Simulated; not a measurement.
A series of runs on WS2 (2H monolayer).

The cell holds 3 atoms: 1 W and 2 S. Cell: a = 3.188 Å, b = 3.188 Å, c = 29.500 Å, α = 90.0°, β = 90.0°, γ = 120.0°. Vacuum lies along c.

```xyz
3
Lattice="3.1877 0.0000 0.0000 -1.5938 2.7606 0.0000 0.0000 0.0000 29.5000" Properties=species:S:1:pos:R:3
W     0.0000    1.8404   14.7500
S     1.5938    0.9202   16.3215
S     1.5938    0.9202   13.1785
```

The structure was relaxed with PBE. The runs that relaxed it are not among those shown. Spin-orbit coupling is left out unless a run names it. PAW set soft_2, made with PBE.

G0W0 on PBE, 12×12×1 mesh, default PAW files, bands and screening cutoff raised together. Program: an electronic-structure code.

| run | 1000 / bands | G0W0 gap (eV) |
| --- | --- | --- |
| 787 bands, 120 eV | 1.271 | 2.620 |
| 434 bands, 80 eV | 2.304 | 2.612 |
| 100 bands, 28 eV | 10 | 2.645 |

Q: Fit the values against 1000 / bands by a straight line and predict the withheld run, 209 bands, 48 eV (1000 / bands = 4.785). How good is the prediction?

Least squares: the means are x = 4.525 and y = 2.625 eV; Σ(x − x̄)(y − ȳ) = 0.1579 and Σ(x − x̄)² = 45.5, so the slope is 0.003471.

G0W0: 2.610 +0.00347 x eV, with an r.m.s. residual of 0.005 eV. It predicts 2.626 eV; the run gave 2.631 eV, a miss of +0.005 eV, 15 % of the range of the series.

With all rows in place the slope between neighbours lies between -0.007529 and +0.007631, so the series is no line and its intercept is not to be trusted.

Limits: not at the basis limit; no spin-orbit coupling.

[Paths, hosts, dates, memory and timing lines, banners, echoed tables and standing remarks are left out of the program output.]

Measured cost of this study's runs, whether or not they are used above (G0W0, PBE, WS2, 3 atoms, k-mesh 12×12×1, cutoff 420 eV, contour deformation), all on 1 × NVIDIA H100 80GB HBM3 (shared by up to 3 runs) with 3 threads of AMD EPYC 7R13 (Zen 3), shared host:

| empty bands | screening cutoff | wall time |
| --- | --- | --- |
| 421 | 80 eV | 1.8 min |
| 196 | 48 eV | 32 s |
| 87 | 28 eV | 39 s |
| 774 | 120 eV | 2.2 min |

[Logs are printed without paths, hosts, clocks, repeated set-up lines and the standing remarks that a program may print on its own settings, such as how far it seeks lower states.]

[Runs of the session that timed out or met a known fault of the program may be left out.]

[Cells called generated may have been cut or substituted from an entry of the Crystallography Open Database or the Materials Project.]

[Hosts, paths, dates, database ids (printed as entryN), source tags and the programs' standing remarks are cut or masked in the printed files.]
